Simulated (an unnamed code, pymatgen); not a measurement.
# Indexing a powder pattern

Radiation: X-rays of λ = 0.8266 Å. One phase. Its formula is K3Al.

Simulated with pymatgen: kinematic powder X-ray diffraction, neutral independent atoms without anomalous dispersion, Lorentz-polarisation factor of an unpolarised beam without monochromator; no thermal factor. Listed are lines of intensity 1 or more between 2° and 30°.

```
2θ (°)   d (Å)      I
 9.842  4.8183    6.4
13.269  3.5773   23.8
14.572  3.2589   25.8
15.146  3.1360  100.0
17.583  2.7042    3.4
19.757  2.4091   15.8
21.268  2.2397    3.5
22.910  2.0811    3.0
23.087  2.0654   18.0
25.720  1.8570   21.1
26.720  1.7887    2.6
27.409  1.7445   21.0
27.727  1.7249   14.7
29.168  1.6414    1.1
29.386  1.6295    3.2
29.824  1.6061    1.2
```

Find the lattice, the cell and the symmetry.

A cell with hexagonal axes accounts for every line: 1/d² = 4(h² + hk + k²)/(3a²) + l²/c². Least squares over the listed lines gives 4/(3a²) = 0.019536 and 1/c² = 0.023539 Å⁻².

```
2θ (°)  1/d² obs  hkl  1/d² calc
 9.842   0.04308  101    0.04307
13.269   0.07814  200    0.07814
14.572   0.09416  002    0.09416
15.146   0.10168  201    0.10168
17.583   0.13675  210    0.13675
19.757   0.17231  202    0.17230
21.268   0.19935  301    0.19936
22.910   0.23090  212    0.23091
23.087   0.23443  220    0.23443
25.720   0.29000  203    0.29000
26.720   0.31257  400    0.31257
27.409   0.32859  222    0.32858
27.727   0.33611  401    0.33611
29.168   0.37117  320    0.37118
29.386   0.37662  004    0.37663
29.824   0.38767  303    0.38767
```

Cell: a = 8.2614 Å, c = 6.5178 Å; volume 385.3 Å³.

In the true structure no condition holds for general hkl: the lattice is primitive. Further conditions: hhl: l=2n (conditions on zones mark glide planes, those on rows screw axes). Absences alone leave P31c, P-31c, P6_3mc, P-62c and P6_3/mmc; intensities must choose among them.

In the model, 2 formula units of K3Al fill the cell, 48.2 Å³ a site, density 1.24 g/cm³.

The structure behind the pattern is K3Al in P6_3/mmc (no. 194):

| site | atom | x | y | z |
| --- | --- | --- | --- | --- |
| 6h | K | 0.1796 | 0.3592 | 1/4 |
| 2d | Al | 1/3 | 2/3 | 3/4 |

The structure is made up (other elements in a known structure type) and was relaxed with DFT (PBE) in that symmetry; it need not be stable.

Measured cost of the runs behind these results (K3Al), all on 4 threads of AMD EPYC 9B45 (Zen 5), shared host:

| program | run | level | atoms | k-mesh | cutoff | wall time |
| --- | --- | --- | --- | --- | --- | --- |
| pymatgen | X-ray powder pattern | – | – | – | – | 0.78 s |
| unnamed code | cell relaxation | PBE | 8 | 4×4×4 | 420 eV | 4.6 s |

[Logs are printed without paths, hosts, clocks, repeated set-up lines and the standing remarks that a program may print on its own settings, such as how far it seeks lower states.]

[A formula made up here can match a known compound.]
